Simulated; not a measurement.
**The 1T-SnSeTe bilayer (AA) between two gates**

How do the bands of the 1T-SnSeTe bilayer (AA) follow a displacement field between two gates?

Calculated with an electronic-structure code; plane-wave DFT, PBE-D3(BJ), built-in PAW.

**1. Set-up**

The cell holds 6 atoms: 2 Te, 2 Sn and 2 Se. Its edges and angles: a = 3.827 Å, b = 3.827 Å, c = 47.641 Å, α = 90.0°, β = 90.0°, γ = 120.0°. Regions: layer 1: 1T-SnSeTe, 3 atoms (1 Te, 1 Sn and 1 Se); layer 2: 1T-SnSeTe, 3 atoms (1 Te, 1 Sn and 1 Se). Vacuum lies along c.

**2. Relaxing the slab**

The starting cell is a guess, so the in-plane lattice and the atoms are relaxed first, with the slab cut off from its images along the normal.

Input file input.yaml:

```yaml
crystal:
  lattice:
    - [3.8272765, 0.0, 0.0]
    - [-1.91363825, 3.3145186763, 0.0]
    - [0.0, 0.0, 47.641175644]
  atoms:
    - { symbol: Te, position: [0.6666666667, 0.3333333333, 0.4124583353] }
    - { symbol: Sn, position: [0.0, 0.0, 0.4432011229] }
    - { symbol: Se, position: [0.3333333333, 0.6666666667, 0.4664156063] }
    - { symbol: Te, position: [0.6666666667, 0.3333333333, 0.5335843937] }
    - { symbol: Sn, position: [0.0, 0.0, 0.5643271813] }
    - { symbol: Se, position: [0.3333333333, 0.6666666667, 0.5875416647] }
  periodic: [true, true, false]
kpoints:
  mp_grid: { grid: [12, 12, 1] }
hamiltonian:
  xc: pbe
  dispersion: d3bj
scf:
  occupations: { method: fermi_dirac, width: 0.05 }
  convergence: { dr2_threshold: 1.0e-09 }
relax:
  f_tol: 0.004
  max_steps: 90
  cell: {}
output:
  write_potential: true
  write_density: true
  volumetric_format: npy
```

The run is started by

```sh
$ dft run input.yaml --threads 4 --pin off --max-ram 6144MiB --backend cpu --events-out ev --progress --plain --runs-dir out
```

Numbers of over 12 decimals in the logs are rounded to 6 here.

Log:

```text
Warning: relax.cell: scf.convergence.dr2_threshold = 1e-9 eV is looser than the 1.78359772765e-10 eV advised for a relaxation that steers and ends on the stress (1e-10 eV for each atom of the cell: 6, times the square of relax.cell.stress_2d_tol = 0.05 N/m over 18.3 Å (the atoms' height at the walk's start and 5 Å past either face), 2.726e-2 GPa, over a crystal's default 0.05). What an SCF threshold leaves in a stress goes as its square root, and in the free energy as the threshold itself, and one threshold admits the most on a small cell: [figures from the program's tests cut] Set scf.convergence.dr2_threshold to 1.78359772765e-10 eV or tighter. [rest of the remark cut]
Engine: dft, x86_64-unknown-linux-gnu
Pseudopotentials: kind: paw
Pseudopotential: Te, paw, valence charge 16, recommended cutoff 420 eV (normal), Te.paw
Pseudopotential: Sn, paw, valence charge 14, recommended cutoff 420 eV (normal), Sn.paw
Pseudopotential: Se, paw, valence charge 16, recommended cutoff 420 eV (normal), Se.paw
Functional definition: PBE
  parameter kappa = 0.804
  parameter beta = 0.066725
  exchange = pbe_x(kappa = kappa, mu = beta*pi^2/3)
  correlation = pbe_c(beta = beta)
Crystal: 6 atoms, lattice volume = 604.356 Å³
Basis set: ecut = 420 eV, 11799 PW (Γ), exchange–correlation on 54×54×640 points (8 copies of the dense FFT grid, shifted against one another)
Bands: 56, of which v1, the nominal top of the filled ones, is band 46 counted from 1 (45 counted from 0)
Symmetry: 6 space group operations
Space group: P3m1 (ITA 156), of the structure as read, at distance tolerance 8.5e-5 Å
k-points: 19 of 144 (time reversal used)
Non-local potential: Te, projectors of the file, l = 0: 2, l = 1: 2, l = 2: 2, l = 3: 2
Non-local potential: Sn, projectors of the file, l = 0: 2, l = 1: 2, l = 2: 2, l = 3: 2
Non-local potential: Se, projectors of the file, l = 0: 2, l = 1: 2, l = 2: 3, l = 3: 1
PAW form: soft (Blöchl's): semilocal exchange-correlation on the pseudo side does not see the compensation charge
PAW one-centre angular grid: Te, 590 points (default); XC on 64 Gauss nodes
PAW one-centre angular grid: Sn, 590 points (default); XC on 64 Gauss nodes
PAW one-centre angular grid: Se, 590 points (default); XC on 64 Gauss nodes
Initial density: superposition of atomic densities (neutral atoms: chi_scale 0, normalization atom), corrected by the library's trained network
Initial wavefunctions: pseudopotential atomic-orbital guess
Functional: x = pbe(κ = 0.804, μ = 0.219515), c = pbe(β = 0.066725)
SCF iter   1: F=—  HF=-36944.826855 eV  |F-HF|=—  |Δ(HF+E_count)|=         —  Δρ=1.79e-3  dr2=7.79e-2  ethr=1.77e-3  ⟨swp⟩=16.2  Hψ=7043  notcnv=0  defer=29
preconditioner: auto → LDOS  [insulator: Δε(μ)=0.337 eV  Ē_g=10.364 eV  σ=0.050 eV  W_gap=0.91  n_scr=84 (ndim 8)  ℏωp=8.5 eV  f_vac=0.745  D(μ)=0.15/eV (n_scr^D=2)  ε∞_Penn≈1.7  β→1.0]
SCF iter   2: F=—  HF=-36944.834364 eV  |F-HF|=—  |Δ(HF+E_count)|=   7.51e-3  Δρ=1.36e-3  dr2=8.99e-2  ethr=8.47e-5  ⟨swp⟩=5.1  Hψ=2955  notcnv=0  defer=62
SCF iter   3: F=—  HF=-36944.822030 eV  |F-HF|=—  |Δ(HF+E_count)|=   1.23e-2  Δρ=5.85e-4  dr2=1.70e-2  ethr=8.47e-5  ⟨swp⟩=4.0  Hψ=2064  notcnv=0  defer=62
SCF iter   4: F=—  HF=-36944.819570 eV  |F-HF|=—  |Δ(HF+E_count)|=   2.46e-3  Δρ=1.57e-4  dr2=1.32e-3  ethr=1.85e-5  ⟨swp⟩=3.0  Hψ=1995  notcnv=0  defer=62
SCF iter   5: F=—  HF=-36944.819453 eV  |F-HF|=—  |Δ(HF+E_count)|=   1.17e-4  Δρ=5.52e-5  dr2=2.56e-4  ethr=1.43e-6  ⟨swp⟩=3.0  Hψ=1722  notcnv=0  defer=62
SCF iter   6: F=—  HF=-36944.819423 eV  |F-HF|=—  |Δ(HF+E_count)|=   2.99e-5  Δρ=3.75e-5  dr2=4.47e-5  ethr=2.78e-7  ⟨swp⟩=3.1  Hψ=1863  notcnv=0  defer=62
SCF iter   7: F=—  HF=-36944.819393 eV  |F-HF|=—  |Δ(HF+E_count)|=   2.98e-5  Δρ=1.43e-5  dr2=3.48e-6  ethr=4.86e-8  ⟨swp⟩=2.7  Hψ=1550  notcnv=0  defer=62
SCF iter   8: F=—  HF=-36944.819443 eV  |F-HF|=—  |Δ(HF+E_count)|=   4.95e-5  Δρ=5.01e-6  dr2=5.32e-7  ethr=3.78e-9  ⟨swp⟩=3.1  Hψ=2110  notcnv=0  defer=62
SCF iter   9: F=—  HF=-36944.819443 eV  |F-HF|=—  |Δ(HF+E_count)|=   2.32e-8  Δρ=1.94e-6  dr2=3.85e-8  ethr=5.78e-10  ⟨swp⟩=3.7  Hψ=2257  notcnv=0  defer=62
SCF iter  10: F=—  HF=-36944.819443 eV  |F-HF|=—  |Δ(HF+E_count)|=   1.45e-9  Δρ=5.40e-7  dr2=2.54e-9  ethr=4.18e-11  ⟨swp⟩=2.9  Hψ=1981  notcnv=0  defer=62
SCF iter  11: F=-36944.819443 eV  HF=-36944.819443 eV  |F-HF|=1.57e-9  |Δ(HF+E_count)|=   5.46e-9  Δρ=1.73e-7  dr2=2.78e-10  ethr=1.09e-12  ⟨swp⟩=12.8  Hψ=7816  notcnv=0
SCF 1 converged in 11 iterations: F = -36944.819443 eV  dr2 = 2.78e-10
  greatest PAW one-centre occupation: 1.000 electrons in one spin orbital (limit 2), on the Se atom at site 2 (counted from 0), in its partial waves of l = 2
relax step   1: F+E_penalty+E_count = -36944.81944273 eV  Δ(F+E_penalty+E_count) = +0.000e0 eV  max|allowed force component| = 5.372e0 eV/Å  Δτ_max = 0.0000 Å  P = +35.077 N/m  Ω = 604.356 Å³  fix = [c, alpha, beta]  reactions: c +0.000 N/m  (11 SCF iters, accepted)
Crystal: 6 atoms, lattice volume = 620.679 Å³
Basis set: ecut = 420 eV, 12291 PW (Γ), exchange–correlation on 54×54×640 points (8 copies of the dense FFT grid, shifted against one another)
Initial density: handed on by an earlier stage of this run
Initial wavefunctions: those handed on with the density
iter 1 solved again at ethr=1.87e-4 eV; its pass at ethr=3.10e-3 eV (dr2=1.72e-1 eV) is discarded
SCF iter   1: F=—  HF=-36948.243835 eV  |F-HF|=—  |Δ(HF+E_count)|=         —  Δρ=4.63e-3  dr2=1.71e-1  ethr=1.87e-4  ⟨swp⟩=4.6  Hψ=6629  notcnv=0
preconditioner: auto → LDOS  [insulator: Δε(μ)=0.311 eV  Ē_g=9.768 eV  σ=0.050 eV  W_gap=0.89  n_scr=96 (ndim 8)  ℏωp=8.4 eV  f_vac=0.738  D(μ)=0.24/eV (n_scr^D=4)  ε∞_Penn≈1.7  β→1.0]
SCF iter   2: F=—  HF=-36948.258311 eV  |F-HF|=—  |Δ(HF+E_count)|=   1.45e-2  Δρ=2.60e-3  dr2=3.40e-1  ethr=1.86e-4  ⟨swp⟩=6.6  Hψ=3027  notcnv=0  defer=3
SCF iter   3: F=—  HF=-36948.215441 eV  |F-HF|=—  |Δ(HF+E_count)|=   4.29e-2  Δρ=8.07e-4  dr2=1.98e-2  ethr=1.86e-4  ⟨swp⟩=5.0  Hψ=2274  notcnv=0  defer=25
SCF iter   4: F=—  HF=-36948.212828 eV  |F-HF|=—  |Δ(HF+E_count)|=   2.61e-3  Δρ=2.41e-4  dr2=1.51e-3  ethr=2.16e-5  ⟨swp⟩=2.9  Hψ=2009  notcnv=0  defer=41
SCF iter   5: F=—  HF=-36948.212646 eV  |F-HF|=—  |Δ(HF+E_count)|=   1.82e-4  Δρ=1.05e-4  dr2=1.82e-4  ethr=1.64e-6  ⟨swp⟩=2.9  Hψ=1807  notcnv=0  defer=41
SCF iter   6: F=—  HF=-36948.212623 eV  |F-HF|=—  |Δ(HF+E_count)|=   2.27e-5  Δρ=4.18e-5  dr2=6.54e-5  ethr=1.97e-7  ⟨swp⟩=3.2  Hψ=1973  notcnv=0  defer=41
[...]
relax step   5: F+E_penalty+E_count = -36949.51177801 eV  Δ(F+E_penalty+E_count) = -1.488e-2 eV  max|allowed force component| = 9.643e-2 eV/Å  Δτ_max = 0.0518 Å  P = +0.245 N/m  Ω = 645.481 Å³  energy of the carried Pulay correction = -3.930e-3 eV  fix = [c, alpha, beta]  reactions: c +0.000 N/m  (9 SCF iters, accepted)
[...]
relax step   6: F+E_penalty+E_count = -36949.51267215 eV  Δ(F+E_penalty+E_count) = -8.941e-4 eV  max|allowed force component| = 3.145e-2 eV/Å  Δτ_max = 0.0110 Å  P = -0.017 N/m  Ω = 646.621 Å³  energy of the carried Pulay correction = -4.035e-3 eV  fix = [c, alpha, beta]  reactions: c -0.000 N/m  (8 SCF iters, accepted)
[...]
relax step   7: F+E_penalty+E_count = -36949.51274386 eV  Δ(F+E_penalty+E_count) = -7.171e-5 eV  max|allowed force component| = 8.150e-3 eV/Å  Δτ_max = 0.0052 Å  P = -0.009 N/m  Ω = 646.447 Å³  energy of the carried Pulay correction = -4.019e-3 eV  fix = [c, alpha, beta]  reactions: c -0.000 N/m  (7 SCF iters, accepted)
[...]
relax step   8: F+E_penalty+E_count = -36949.51277991 eV  Δ(F+E_penalty+E_count) = -3.605e-5 eV  max|allowed force component| = 4.669e-3 eV/Å  Δτ_max = 0.0039 Å  P = -0.013 N/m  Ω = 646.368 Å³  energy of the carried Pulay correction = -4.012e-3 eV  fix = [c, alpha, beta]  reactions: c -0.000 N/m  (7 SCF iters, accepted)
[...]
relax step   9: F+E_penalty+E_count = -36949.51281019 eV  Δ(F+E_penalty+E_count) = -3.028e-5 eV  max|allowed force component| = 2.715e-3 eV/Å  Δτ_max = 0.0034 Å  P = -0.006 N/m  Ω = 646.155 Å³  energy of the carried Pulay correction = -3.992e-3 eV  fix = [c, alpha, beta]  reactions: c -0.000 N/m  (7 SCF iters, accepted)
Initial wavefunctions: pseudopotential atomic-orbital guess (no wavefunctions were taken with the density)
iter 1 solved again at ethr=2.25e-6 eV; its pass at ethr=3.10e-3 eV (dr2=2.07e-3 eV) is discarded
SCF iter   1: F=—  HF=-36949.498254 eV  |F-HF|=—  |Δ(HF+E_count)|=         —  Δρ=2.99e-4  dr2=1.62e-5  ethr=2.25e-6  ⟨swp⟩=4.6  Hψ=9328  notcnv=0
eigensolver tolerance schedule: the retry pair's looser diagonalisation over-reported the residual by 127.30 of it (diagonalisation noise at 0.10 of the residual, at the tolerance the schedule requests for it); recorded, not acted on — ethr = c·dr2/N_el stays at c = 1.0e-1
preconditioner: auto → LDOS  [metal: Δε(μ)=0.068 eV  Ē_g=8.981 eV  σ=0.050 eV  W_gap=0.32  n_scr=94 (ndim 8)  ℏωp=8.3 eV  f_vac=0.721  D(μ)=1.68/eV (n_scr^D=10)  β→1.0]
SCF iter   2: F=—  HF=-36949.515171 eV  |F-HF|=—  |Δ(HF+E_count)|=   1.69e-2  Δρ=1.47e-5  dr2=9.49e-6  ethr=1.76e-8  ⟨swp⟩=5.0  Hψ=3436  notcnv=0  defer=2
SCF iter   3: F=—  HF=-36949.515114 eV  |F-HF|=—  |Δ(HF+E_count)|=   5.65e-5  Δρ=1.20e-5  dr2=3.22e-6  ethr=1.03e-8  ⟨swp⟩=3.2  Hψ=2114  notcnv=0  defer=2
SCF iter   4: F=—  HF=-36949.515218 eV  |F-HF|=—  |Δ(HF+E_count)|=   1.04e-4  Δρ=3.01e-6  dr2=7.34e-8  ethr=3.50e-9  ⟨swp⟩=2.4  Hψ=1362  notcnv=0  defer=3
SCF iter   5: F=—  HF=-36949.515221 eV  |F-HF|=—  |Δ(HF+E_count)|=   2.65e-6  Δρ=1.39e-6  dr2=4.12e-8  ethr=7.98e-11  ⟨swp⟩=3.4  Hψ=2277  notcnv=0  defer=4
SCF iter   6: F=—  HF=-36949.515221 eV  |F-HF|=—  |Δ(HF+E_count)|=   3.66e-7  Δρ=4.45e-7  dr2=3.86e-9  ethr=4.48e-11  ⟨swp⟩=3.3  Hψ=1856  notcnv=0  defer=4
SCF iter   7: F=-36949.515221 eV  HF=-36949.515221 eV  |F-HF|=1.36e-8  |Δ(HF+E_count)|=   6.67e-8  Δρ=1.23e-7  dr2=2.79e-10  ethr=1.09e-12  ⟨swp⟩=17.6  Hψ=8143  notcnv=0
SCF 10 converged in 7 iterations: F = -36949.515221 eV  dr2 = 2.79e-10
relax step  10: F+E_penalty+E_count = -36949.51522143 eV  Δ(F+E_penalty+E_count) = -2.411e-3 eV  max|allowed force component| = 2.901e-3 eV/Å  Δτ_max = 0.0000 Å  P = -0.039 N/m  Ω = 646.155 Å³  fix = [c, alpha, beta]  reactions: c -0.000 N/m  stress off target by 3.87e-2 N/m on what of the cell is left free  SCF on the basis re-selected at this cell (its energy is not comparable with the rows above)  (7 SCF iters)
basis re-selected at this cell: Δ(F+E_penalty+E_count) = -2.411e-3 eV, ΔP = -0.033 N/m vs the last step (what re-selecting the basis moved, of the pressure what is left beyond the Pulay correction that the steps carried, after the strain that the cell walked since its last selection, with what the two solves' SCF thresholds leave and, on support functions, any second-order correction that the steps lacked; it is no m [...]
WARN: The output density's exchange-correlation potential varies sharply where the density is thin. Do not read a vacuum level from v_tot or v_xc, or from such a field of the output density. On a cell that repeats whose density bears no net charge and no dipole along the vacuum's axis use v_es (v_loc + v_h of the components); under efield.dipole_correction with no amplitude use v_es + v_field, which holds any externa [...]
SCF converged after 7 iterations
Free energy (F): -36949.515221 eV
Harris-Foulkes:  -36949.515221 eV  (|F-HF|=1.36e-8)
Internal energy: -36949.500879 eV  (E = F + TS)
E sigma→0 (E₀):  -36949.508050 eV
Entropy (-TS):   -0.014343 eV (-2.390 meV/atom)
Fermi energy:    -5.144700 eV
--- Per-component energies (eV) ---
  E_band       = -2751.762835
  E_kinetic    = 971.293228
  E_local      = -458356.698900  (includes V_loc(G=0)·N_el)
  E_nonlocal   = -1874.073055
  E_hartree    = 229072.666240
  E_xc         = -1219.314982
  E_vxc        = -593.576150  (∫ρ·V_xc dr)
  E_paw        = -21427.190374  (= ΣΔE_a)
  E_vpaw       = -1044.039538  (= ΣTr[D̂ρ^β])
  E_aug_tail   = -0.001604  (compensation charges beyond the density's cutoff)
  E_ewald      = 215885.817408
  E_disp       = -1.998841  (pairwise vdW)
  E_smearing   = -0.014343  (= −TS)
  E_closure    = -0.000000  (closes the sum)
  Σ components = -36949.515221   (vs F -36949.515221, Δ=0.00e0)
--- Forces (eV/Å), atoms counted from 1 ---
  atom   1  Te    -0.00000000     0.00000000    -0.00052713
  atom   2  Sn     0.00000000     0.00000000     0.00290118
  atom   3  Se     0.00000000     0.00000000    -0.00250279
  atom   4  Te     0.00000000     0.00000000     0.00023380
  atom   5  Sn    -0.00000000     0.00000000     0.00110168
  atom   6  Se     0.00000000     0.00000000    -0.00120539
  max |Σ_I F_I| component: 1.35e-6 eV/Å
--- 2D stress c σ (N/m, compression-positive) ---
       -0.038734       0.000000       0.000000
        0.000000      -0.038734       0.000000
        0.000000       0.000000      -0.000000
  P = ½ c Tr σ = -0.0387 N/m
--- Band table (eV; the first three rows and the last of 19) ---
  k-point 0: bands = [... 42 lower, -5.1606, -5.1606, -5.0602, -5.0602, -4.7074, -3.7755, -2.4550, -2.1877, ... 6 higher]
  k-point 1: bands = [... 42 lower, -5.6862, -5.5619, -5.2256, -5.0930, -4.1812, -3.6686, -2.1690, -2.0095, ... 6 higher]
  k-point 2: bands = [... 42 lower, -6.6013, -5.7765, -5.4095, -5.1887, -4.0337, -3.6543, -2.2262, -1.7839, ... 6 higher]
  k-point 18: bands = [... 42 lower, -7.2014, -6.9031, -6.2338, -5.9524, -4.9386, -4.0554, -1.7362, -1.1766, ... 6 higher]
  the weakly bound empty levels are not read free of the cell's end (no_gap_told)
--- Relaxed structure (9 steps of the walk, 9 accepted, 1 SCFs on fresh bases) ---
  F+E_penalty+E_count = -36949.51522143 eV   max|allowed force component| = 2.901e-3 eV/Å   (the final SCF, on the basis selected at the relaxed cell)
  cell:  # Å, volume = 646.1553 Å³
    - [3.957418, 4.816198446447259e-18, 0]
    - [-1.978709, 3.427224, 0]
    - [0, 0, 47.641175644]
  atoms:
    - { symbol: Te, position: [0.666667, 0.333333, 0.399715] }
    - { symbol: Sn, position: [-2.3267276337925326e-18, 0, 0.438150] }
    - { symbol: Se, position: [0.333333, 0.666667, 0.471310] }
    - { symbol: Te, position: [0.666667, 0.333333, 0.529378] }
    - { symbol: Sn, position: [1.7142645511466923e-18, 0, 0.568048] }
    - { symbol: Se, position: [0.333333, 0.666667, 0.600926] }
```

Elapsed: 2.5 min, on 4 threads of Intel Xeon Platinum 8488C (Sapphire Rapids), shared host; peak memory 1.5 GiB.

The steps of the relaxation:

| step | energy less that of the first step (eV) | largest force component (eV/Å) | volume (Å³) |
| --- | --- | --- | --- |
| 1 | 0.0000 | 5.3724 | 604.36 |
| 2 | -3.3933 | 2.9568 | 620.68 |
| 3 | -4.4742 | 0.8045 | 624.37 |
| 4 | -4.6775 | 0.2724 | 641.75 |
| 5 | -4.6923 | 0.0964 | 645.48 |
| 6 | -4.6932 | 0.0314 | 646.62 |
| 7 | -4.6933 | 0.0081 | 646.45 |
| 8 | -4.6933 | 0.0047 | 646.37 |
| 9 | -4.6934 | 0.0027 | 646.16 |
| 10* | -4.6958 | 0.0029 | 646.16 |

Relaxation steps marked * repeat the geometry before them on a plane-wave basis chosen anew for their cell, so energy and pressure can jump there.

The run keeps the 6 symmetry operations that it works with, so distortions that break them were not tested.

| cell as run | before | after | change |
| --- | --- | --- | --- |
| a (Å) | 3.827 | 3.957 | +3.4 % |
| b (Å) | 3.827 | 3.957 | +3.4 % |

The atoms that moved most (Å, along periodic axes as changes of fractional coordinates times the final cell, across vacuum about the mean position):

| atom | dx | dy | dz | length |
| --- | --- | --- | --- | --- |
| Se6 | 0.000 | 0.000 | 0.638 | 0.638 |
| Te1 | 0.000 | 0.000 | -0.607 | 0.607 |
| Sn2 | 0.000 | 0.000 | -0.241 | 0.241 |
| Se3 | 0.000 | 0.000 | 0.233 | 0.233 |
| Te4 | 0.000 | 0.000 | -0.200 | 0.200 |
| Sn5 | 0.000 | 0.000 | 0.177 | 0.177 |

The relaxed structure:

```xyz
6
Lattice="3.9574 0.0000 0.0000 -1.9787 3.4272 0.0000 0.0000 0.0000 47.6412" Properties=species:S:1:pos:R:3
Te    1.9787    1.1424   19.0429
Sn    0.0000    0.0000   20.8740
Se    0.0000    2.2848   22.4538
Te    1.9787    1.1424   25.2202
Sn    0.0000    0.0000   27.0625
Se    0.0000    2.2848   28.6288
```

Numbers from this step:

```
energy at zero smearing : -36949.5081 eV
```

The lattice constant a goes from 3.827 to 3.957 Å.

(Part 1 of 3 ends here.)

[Logs are printed without paths, hosts, clocks, repeated set-up lines and the standing remarks that a program may print on its own settings, such as how far it seeks lower states.]

[Hosts, paths, dates, database ids (printed as entryN), source tags and the programs' standing remarks are cut or masked in the printed files.]

[Maps of the electrostatic potential energy from the program leave out the sawtooth potential of an applied field or a dipole correction, so their vacuum need not be flat; planar profiles and work functions include it.]
